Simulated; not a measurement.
# Calculated records

```
Lattice dynamics of Sn2C (model cell, started as antifluorite)
1.0
     0.00000    3.12807    3.12807
     3.12807    0.00000    3.12807
     3.12807    3.12807    0.00000
C Sn
1 2
Direct
  0.00000 0.00000 0.00000
  0.25000 0.25000 0.25000
  0.75000 0.75000 0.75000
# method: DFT PBEsol, scalar-relativistic, plane waves, PAW
# program: unnamed code
# settings of one run: cutoff 420 eV, 12×12×12 k-mesh, 4×4×4 q-mesh, Methfessel-Paxton occupations, smearing width 0.2 eV
# cost: 5 runs, 9.8 min in all on 4 threads of Arm Neoverse V2, shared host (the runs of this entry)
# notes: The structure was built from a prototype and need not be the compound’s stable phase. The program’s warnings: phonon interpolation lacks quadrupole term and vibrations at or below zero. With no gap, or one that is small against the smearing, the frequencies hang on the k mesh and the smearing, most of all near Kohn anomalies. Spin-orbit coupling is left out, which can matter for the heavy elements here. The starting cell was built on a prototype and not taken from a measurement, so the phase need not exist. These are harmonic frequencies at zero temperature: anharmonic shifts, linewidths and thermal expansion are left out.
# space group after relaxation (within 0.01 Å): Fm-3m
# volume per atom: 20.4 Å³
# electronic character: no gap on this mesh
# highest optical mode at the zone centre (no LO-TO term): 126 cm⁻¹
# lowest optical zone-centre mode: -89.3 cm⁻¹
# lowest mode on the q mesh (acoustic modes at Γ apart): -265 cm⁻¹
# highest frequency on the path or at a solved wavevector: 139 cm⁻¹
# imaginary modes on the 4×4×4 q mesh: yes
```

[Logs are printed without paths, hosts, clocks, repeated set-up lines and the standing remarks that a program may print on its own settings, such as how far it seeks lower states.]

[Hosts, paths, dates, database ids (printed as entryN), source tags and the programs' standing remarks are cut or masked in the printed files.]
